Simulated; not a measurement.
# Stack of 1T-SnSSe under alpha-Ga2Se3 ferroelectric layer, shifted by two thirds of the diagonal in a perpendicular field, part 2 of 2

Aim: how the stack of 1T-SnSSe under alpha-Ga2Se3 ferroelectric layer, shifted by two thirds of the diagonal screens a field along its normal, and what the field does to its bands. A positive field points along +c.

Plane-wave DFT, PBE-D3(BJ), built-in PAW (set soft_1); PAW set soft_1.

So far. Step 2 (Relaxation): The lattice constant a goes from 3.812 to 3.773 Å.

**3. Single point, field 0**

A sawtooth potential applies the field, turning back in the middle of the vacuum. With the dipole correction the typed value is the field outside the slab. The induced dipole is small, so the SCF threshold is tight.

The cell differs from the one that the last finished run ended in (c 54.368 → 30.332 Å).

Input file input.yaml:

```yaml
crystal:
  lattice:
    - [3.7733826626, 0.0, 0.0]
    - [-1.8866913313, 3.267845244, 0.0]
    - [0.0, 0.0, 30.3319171884]
  atoms:
    - { symbol: Se, position: [0.6666666667, 0.3333333333, 0.2967171493] }
    - { symbol: Sn, position: [0.0, 0.0, 0.3497362888] }
    - { symbol: S, position: [0.3333333333, 0.6666666667, 0.3978198751] }
    - { symbol: Se, position: [0.6666666667, 0.3333333333, 0.493707458] }
    - { symbol: Ga, position: [0.0, 0.0, 0.5315757702] }
    - { symbol: Se, position: [0.0, 0.0, 0.6090404394] }
    - { symbol: Ga, position: [0.3333333333, 0.6666666667, 0.6615023408] }
    - { symbol: Se, position: [0.6666666667, 0.3333333333, 0.7032828507] }
kpoints:
  mp_grid: { grid: [12, 12, 1] }
  band_path:
    path: [[0, 0, 0], [0.5, 0, 0], [0.33333333, 0.33333333, 0], [0, 0, 0]]
    npoints: 16
hamiltonian:
  xc: pbe
  dispersion: d3bj
  pseudopotentials: { kind: paw, paw: { folder: soft_1 } }
scf:
  occupations: { method: fermi_dirac, width: 0.02585 }
  convergence: { dr2_threshold: 1.0e-10 }
efield:
  axis: 3
  dipole_correction: true
  ramp_position: 0.97
  ramp_width: 0.06
  amplitude: 0
output:
  dos: { projected: true, e_range: [-6, 5] }
  write_potential: true
  write_density: true
  volumetric_format: npy
  elf: true
```

Launch:

```sh
$ dft run input.yaml --threads 4 --pin off --max-ram 6144MiB --backend cpu --events-out ev --progress --plain --runs-dir out
```

Numbers of over 12 decimals in the logs are rounded to 6 here.

The log of the run:

```text
[...]
Crystal: 8 atoms, lattice volume = 374.018 Å³
Basis set: ecut = 420 eV, 7361 PW (Γ)
Bands: 66, of which v1, the nominal top of the filled ones, is band 55 counted from 1 (54 counted from 0)
Symmetry: 6 space group operations
[...]
k-points: 19 of 144 (time reversal used)
[...]
SCF iter   1: F=—  HF=-36375.429865 eV  |F-HF|=—  |Δ(HF+E_count)|=         —  Δρ=2.63e-2  dr2=3.64e0  ethr=3.10e-3  p=0.000 e·Å  D=4.75e-8 V/Å  ΔV_dip=-0.00 eV  dr2_dipole=2.88e-1  V_vac-E_F(+/−)=6.11/6.11 eV  ⟨swp⟩=8.6  Hψ=5458  notcnv=0  defer=5
efield: sawtooth ramp at fractional position 0.9700 (set: `efield.ramp_position`, or a place that a band, a saddle search or an elastic batch's reference lends), width 0.0600; the density the first Hamiltonian is built on has a dipole p = 0.000 e·Å; the dipole correction subtracts the counter field D = 4.75e-8 V/Å, which shifts the + side's vacuum level by -0.00 eV against the − side's; the planar-averaged density in the ramp window peaks in size at 1.2e-5 e/Å³
[...]
SCF iter   2: F=—  HF=-36376.147137 eV  |F-HF|=—  |Δ(HF+E_count)|=   7.17e-1  Δρ=2.59e-2  dr2=1.30e2  ethr=3.10e-3  p=-0.249 e·Å  D=-1.21e-1 V/Å  ΔV_dip=3.66 eV  dr2_dipole=8.64e1  V_vac-E_F(+/−)=7.55/3.89 eV  ⟨swp⟩=3.4  Hψ=2042  notcnv=0  defer=72  recentre
[...]
SCF iter  19: F=-36374.580906 eV  HF=-36374.580906 eV  |F-HF|=1.60e-10  |Δ(HF+E_count)|=  4.37e-11  Δρ=5.04e-8  dr2=1.98e-11  ethr=1.00e-12  p=-0.060 e·Å  D=-2.90e-2 V/Å  ΔV_dip=0.88 eV  dr2_dipole=2.17e-12  V_vac-E_F(+/−)=5.95/5.07 eV  ⟨swp⟩=13.9  Hψ=4699  notcnv=0
SCF 1 converged in 19 iterations: F = -36374.580906 eV  dr2 = 1.98e-11
[...]
NSCF: frozen V_eff on 49 k-points
efield: sawtooth ramp at fractional position 0.9700 (kept from the solve that this one continues, or follows in the run), width 0.0600; the density the first Hamiltonian is built on has a dipole p = -0.060 e·Å; the dipole correction subtracts the counter field D = -2.90e-2 V/Å, which shifts the + side's vacuum level by +0.88 eV against the − side's; the planar-averaged density in the ramp window peaks in size at 1.3e-5 e/Å³
[...]
SCF converged after 19 iterations
Free energy (F): -36374.580906 eV
[...]
Internal energy: -36374.578030 eV  (E = F + TS)
E sigma→0 (E₀):  -36374.579468 eV
Entropy (-TS):   -0.002876 eV (-0.360 meV/atom)
Fermi energy:    1.205893 eV
Dipole field:    D = -0.028987 V/Å  (p = -0.059914 e·Å, saw-weighted, corrected)
Work function:   Φ+ = 5.9478 eV   Φ− = 5.0686 eV
Levels:          The Fermi level and band energies are counted from a zero that moves with the ramp; work functions are not
[...]
--- Band table (eV; the first three rows and the last of 19) ---
  k-point 0: bands = [... 51 lower, 0.8502, 0.8502, 0.9858, 0.9858, 1.8156, 2.6733, 3.3024, 3.4711, ... 7 higher]
  k-point 1: bands = [... 51 lower, 0.2128, 0.5431, 0.7570, 1.1408, 2.2132, 2.9509, 3.7121, 3.8972, ... 7 higher]
  k-point 2: bands = [... 51 lower, 0.0996, 0.1348, 0.2237, 1.1800, 2.4684, 3.2829, 3.9866, 4.3145, ... 7 higher]
  k-point 18: bands = [... 51 lower, -0.8959, -0.8085, -0.5038, 0.5979, 2.1395, 3.1432, 3.7363, 5.1831, ... 7 higher]
```

Wall time 40 s (4 threads of Intel Xeon Platinum 8259CL at 2.50GHz (Skylake/Cascade Lake), shared host); peak memory 1.4 GiB.

Reading the cycles: dr2 is the Hartree energy of the density residual (eV), the measure of convergence; HF is the Harris–Foulkes estimate of the energy, which meets the free energy F at convergence.

Numbers from this step:

```yaml
energy_at_zero_smearing: -36374.5795 eV
work_function_upper_face: 5.948 eV
work_function_lower_face: 5.069 eV
dipole_along_the_normal: -0.05991 e·Å
step_between_the_vacuum_levels: 0.8792 eV
```

Running mean over a fixed 2.7 Å (it still follows the layers) of the planar mean; the ramp of the sawtooth is left out. The electron's electrostatic potential energy less the Fermi level by z:

z (Å), electron's electrostatic potential energy less the Fermi level (eV) and a bar from the least value:
```
        4       5.07 ############################
        5       5.07 ############################
        6       5.03 ############################
        7       4.33 ##########################
        8       1.80 ####################
        9      -1.95 ##########
       10      -4.73 ###
       11      -5.94 
       12      -3.44 ######
       13      -0.09 ###############
       14       0.65 #################
       15      -1.23 ############
       16      -1.24 ############
       17       0.33 ################
       18      -0.22 ##############
       19      -0.47 ##############
       20      -1.21 ############
       21      -0.50 ##############
       22       1.31 ##################
       23       4.40 ##########################
       24       5.84 ##############################
       25       5.94 ##############################
       26       5.95 ##############################
       27       5.95 ##############################
```

The density of states has structure finer than the step of the table below, so its rows give means over 0.25 eV, whole bins alone (the curve runs from -6 to 1.99 eV). Peaks (eV: height): -3.790: 8.04, -2.610: 10.0, -2.060: 8.92, -1.810: 12.5, -1.670: 9.06, -1.150: 13.0, -0.650: 9.68.

The density of states by energy, zero at the Fermi level; means over each step:

```csv
energy (eV),density of states (states/eV a cell)
-5.75,0.784
-5.50,0.990
-5.25,2.30
-5.00,2.83
-4.75,1.77
-4.50,2.40
-4.25,5.99
-4.00,4.70
-3.75,5.10
-3.50,6.01
-3.25,4.68
-3.00,4.46
-2.75,5.19
-2.50,5.63
-2.25,5.94
-2.00,6.49
-1.75,7.94
-1.50,6.82
-1.25,6.34
-1.00,3.57
-0.75,3.55
-0.50,3.28
-0.25,2.52
0.00,0.762
0.25,0.803
0.50,1.01
0.75,1.60
1.00,2.38
1.25,2.01
1.50,1.17
1.75,2.12
```

Projected DOS per atom over height of the atomic layer and energy from the Fermi level. Layers: Se Sn S Se Ga Se Ga Se from below.

Ten even steps from '_' (0.00 states/eV) to '@' (2.21 states/eV), each cell a mean:
```
______::--..--::
____________....
--==--__________
::::::__________
......__________
__________..__..
__________**__++
__________**__##
==__....__==..@@
@@__**::__--..==
@@__%%--__--..--
==__==++..==::==
::..--**..--..--
::..--##::::..::
--::++--..::....
--::++==::--..::
::..--==::--....
::..----..--::..
....::..________
::----__________
__....__________
____________..__
```
Columns: height of the atomic layer (Å) from 9 to 21.3 (not evenly spaced); rows upwards: energy from the Fermi level (eV) from -5.96 to 1.96.

The electronic bands at the labelled points (eV, zero at the Fermi level):

```csv
point,band 52,band 53,band 54,band 55,band 56,band 57,band 58,band 59
Γ,-0.36,-0.36,-0.22,-0.22,0.61,1.47,2.10,2.27
halfway,-1.47,-1.19,-1.13,-0.10,0.93,1.90,2.53,3.29
M,-1.83,-1.43,-1.13,-0.34,-0.02,1.18,1.65,2.73
halfway,-1.94,-1.74,-1.49,-0.66,0.71,1.81,2.27,3.60
K,-2.10,-2.01,-1.71,-0.61,0.93,1.94,2.53,3.98
halfway,-1.53,-1.28,-0.95,-0.72,1.25,2.25,2.94,3.88
Γ,-0.36,-0.36,-0.22,-0.22,0.61,1.47,2.10,2.27
```

Electrostatic potential energy in the ca plane at fractional y = 1.000, with atoms of Sn and Ga and Se within 0.2 Å of it. With pseudopotentials it is smooth inside the atoms' cores, unlike the true potential.

Ten even steps from '0' (-20 eV) to '9' (7 eV), each cell a mean:
```
99999999999999999999850384037899999874999644
99999999999999999999862000168999999875475466
99999999999999999998876433678899999877655788
99999999999999999987777777777899998777778899
99999999999999999986678888877789998766788999
99999999999999999987778888877889998767788899
99999999999999999988777656778899998877767888
99999999999999999998874101378999999876444577
99999999999999999999850141057999999874698555
99999999999999999999740697037899999864999743
```
Columns run along c (16.0 Å, from fractional 0.06 to 0.59 of the cell; values clipped at the 3rd and 97th percentile), rows up along a (3.8 Å). Atoms in or near the plane, at fractional coordinates: Sn at (0.35, 0.00), Ga at (0.53, 0.00).

Valence density in the ca plane at fractional y = 1.000, with atoms of Sn and Ga and Se within 0.2 Å of it. It is the smooth field of the valence electrons, not physical close to the nuclei.

Ten steps, logarithmic in the rise over the least value, from '0' (0 e/Å³) to '9' (35 e/Å³), each cell a mean:
```
00000000000000000000013676310000000001587312
00000000000000000000012344210000000001233111
00000000000000000000111111110000000011111000
00000000000000000001111000111100000111100000
00000000000000000011110000111100000111100000
00000000000000000001111000111100000111100000
00000000000000000001111111111000000011110000
00000000000000000000011232110000000001121111
00000000000000000000012565310000000001365211
00000000000000000000014676410000000002698422
```
Columns run along c (16.0 Å, from fractional 0.06 to 0.59 of the cell), rows up along a (3.8 Å). Atoms in or near the plane, at fractional coordinates: Sn at (0.35, 0.00), Ga at (0.53, 0.00).

ELF in the ca plane at fractional y = 1.000, with atoms of Sn and Ga and Se within 0.2 Å of it. It is the smooth field of the valence electrons, not physical close to the nuclei.

Ten even steps from '0' (0.00) to '9' (0.75), each cell a mean:
```
00000000000000000001232000232100000123100269
00000000000000000112343222333210001243322358
00000000000000012456764333466531014666533346
00000000000000125789986323589862026888753112
00000000000000146999986312689983037998852100
00000000000000136899986323689973027998753101
00000000000000024678875333577751015788643234
00000000000000001234553333344320002455333358
00000000000000000001233101232100000133211369
00000000000000000000232000232000000122010269
```
Columns run along c (16.0 Å, from fractional 0.06 to 0.59 of the cell), rows up along a (3.8 Å). Atoms in or near the plane, at fractional coordinates: Sn at (0.35, 0.00), Ga at (0.53, 0.00).

The work function of the upper face is 5.95 eV.

**4. Atoms held, field 0.1 V/Å**

input.yaml, as its differences from that of step 3:

```diff
@@ -29,7 +29,6 @@
   dipole_correction: true
-  ramp_position: 0.97
-  ramp_width: 0.06
-  amplitude: 0
+  ramp_position: 0.9637
+  ramp_width: 0.0725
+  amplitude: 0.1
 output:
-  dos: { projected: true, e_range: [-6, 5] }
   write_potential: true
@@ -37,2 +36 @@
   volumetric_format: npy
-  elf: true
```

The log of the run:

```text
[...]
Crystal: 8 atoms, lattice volume = 374.018 Å³
Basis set: ecut = 420 eV, 7361 PW (Γ)
Bands: 66, of which v1, the nominal top of the filled ones, is band 55 counted from 1 (54 counted from 0)
Symmetry: 6 space group operations
[...]
k-points: 19 of 144 (time reversal used)
[...]
k-point 0: bands = [... 51 lower, 0.8596, 0.8596, 0.9935, 0.9935, 1.8039, 2.6767, 3.3170, 3.4568, ... 7 higher]
  k-point 1: bands = [... 51 lower, 0.2265, 0.5521, 0.7651, 1.1490, 2.1996, 2.9567, 3.7252, 3.8827, ... 7 higher]
  k-point 2: bands = [... 51 lower, 0.0987, 0.1302, 0.2381, 1.1881, 2.4553, 3.2902, 3.9937, 4.2980, ... 7 higher]
  k-point 18: bands = [... 51 lower, -0.8852, -0.8207, -0.5191, 0.6132, 2.1256, 3.1523, 3.7411, 5.1810, ... 7 higher]
[key lines of the parts left out:]
SCF converged after 18 iterations
Free energy (F): -36374.579779 eV
Fermi energy:    1.208154 eV
Dipole field:    D = 0.018070 V/Å  (p = 0.037349 e·Å, saw-weighted, corrected)
```

The job ended after 38 s (4 threads; peak memory 1.2 GiB; 2.4 min of CPU time).

The dipole is 0.0373 e·Å, 0.0973 e·Å from its value without field.

**5. Single point, field -0.1 V/Å**

input.yaml, as its differences from that of step 4:

```diff
@@ -31,3 +31,3 @@
   ramp_width: 0.0725
-  amplitude: 0.1
+  amplitude: -0.1
 output:
```

The log of the run:

```text
[...]
Crystal: 8 atoms, lattice volume = 374.018 Å³
Basis set: ecut = 420 eV, 7361 PW (Γ)
Bands: 66, of which v1, the nominal top of the filled ones, is band 55 counted from 1 (54 counted from 0)
Symmetry: 6 space group operations
[...]
k-points: 19 of 144 (time reversal used)
[...]
k-point 0: bands = [... 51 lower, 0.8400, 0.8400, 0.9782, 0.9782, 1.8262, 2.6694, 3.2872, 3.4845, ... 7 higher]
  k-point 1: bands = [... 51 lower, 0.2015, 0.5336, 0.7486, 1.1325, 2.2258, 2.9444, 3.6985, 3.9106, ... 7 higher]
  k-point 2: bands = [... 51 lower, 0.0939, 0.1449, 0.2090, 1.1717, 2.4806, 3.2751, 3.9788, 4.3295, ... 7 higher]
  k-point 18: bands = [... 51 lower, -0.9071, -0.7970, -0.4890, 0.5823, 2.1526, 3.1336, 3.7310, 5.1841, ... 7 higher]
[key lines of the parts left out:]
SCF converged after 19 iterations
Free energy (F): -36374.591762 eV
Fermi energy:    1.204345 eV
Dipole field:    D = -0.076049 V/Å  (p = -0.157190 e·Å, saw-weighted, corrected)
```

Wall time 41 s (4 threads); peak memory 1.3 GiB; 2.6 min of CPU time.

The dipole is -0.157 e·Å, -0.0973 e·Å from its value without field.

**6. Response, atoms held**

This step: plane-wave DFT, PBE-D3(BJ), built-in PAW (set soft_1); response to a field along the normal, atoms held; PAW set soft_1.

The dipoles give the slope, and the difference of two potentials shows where the field is screened.

Numbers from this step:

- equivalent conductor thickness p/(ε₀AE): 14.27 Å
- distance between the outer atoms: 12.33 Å

Dipole of the cell against applied field:

```csv
applied field (V/Å),dipole of the cell (e·Å)
-0.1000,-0.157
0.0000,-0.0599
0.1000,0.0373
```

Local field over the applied field, running mean. From the potentials at -0.1 and 0.1 V/Å; running mean over 2.8 Å. Local field over applied field against z:

z (Å), local field over applied field and a bar from the least value:
```
        5      0.995 ##############################
        6      0.960 #############################
        7      0.788 ########################
        8      0.472 ##############
        9      0.171 #####
       10      0.043 #
       11      0.027 #
       12      0.029 #
       13      0.032 #
       14      0.033 #
       15      0.021 #
       16      0.006 
       17     -0.006 
       18      0.003 
       19      0.028 #
       20      0.039 #
       21      0.113 ####
       22      0.364 ###########
       23      0.694 #####################
       24      0.923 ############################
       25      0.989 ##############################
       26      0.999 ##############################
```

The induced electron density oscillates, so the rows of the table below give means over windows of 3.09 Å about each position, cut where the curve ends. Its maxima inside the range that stand out by 2 % of the span (Å: e/Å³ per V/Å): 8.0: 0.00348, 11.2: 5.3e-4, 14.2: 3.0e-4, 17.0: 3.2e-4, 20.2: 9.6e-4. Its minima: 10.0: -6.2e-4, 12.9: -4.0e-4, 16.1: -1.6e-4, 19.1: -7.8e-4, 22.3: -0.00332.

Electrons, planar mean, per unit field. Table of induced electron density by z; means over each step:

z (Å), induced electron density (e/Å³ per V/Å) and a bar from the least value:
```
     5.62    0.00025 ###############
     8.71    0.00146 ##############################
    11.80   -0.00003 ###########
    14.89    0.00007 #############
    17.98   -0.00015 ##########
    21.07   -0.00094 
    24.16   -0.00067 ###
```

By hand: between -0.1 and 0.1 V/Å the dipole changes by 0.1945 e·Å, a slope of 0.9727 e·Å²/V. A perfect conductor of thickness t has p = ε₀AEt, so t = 180.95 × 0.9727 / 12.331 = 14.27 Å (e/ε₀ = 180.95 V·Å, A in Å²).

The induced dipole is that of a conductor 14.27 Å thick.

**7. Results**

| Property | Result |
| --- | --- |
| gap without field | none |
| work function, upper face | 5.95 eV |
| step between the vacuum levels | 0.879 eV |
| equivalent conductor thickness, atoms held | 14.3 Å |

The induced dipole equals that of a perfect conductor 14.27 Å thick, while the outer atoms lie 12.33 Å apart. The two faces differ: the vacuum level above lies 0.88 eV higher than the one below. There is no gap over 0.03 eV, with or without the field. Spin-orbit coupling is left out, which matters for the bands of elements this heavy.

[Logs are printed without paths, hosts, clocks, repeated set-up lines and the standing remarks that a program may print on its own settings, such as how far it seeks lower states.]

[Hosts, paths, dates, database ids (printed as entryN), source tags and the programs' standing remarks are cut or masked in the printed files.]

[Maps of the electrostatic potential energy from the program leave out the sawtooth potential of an applied field or a dipole correction, so their vacuum need not be flat; planar profiles and work functions include it.]

[The density of states shown here was stored with 400 of the rows of the run's finer table, so its peaks can read low, often by over a quarter, or be missed, and its means over a window can be off by a tenth or more.]
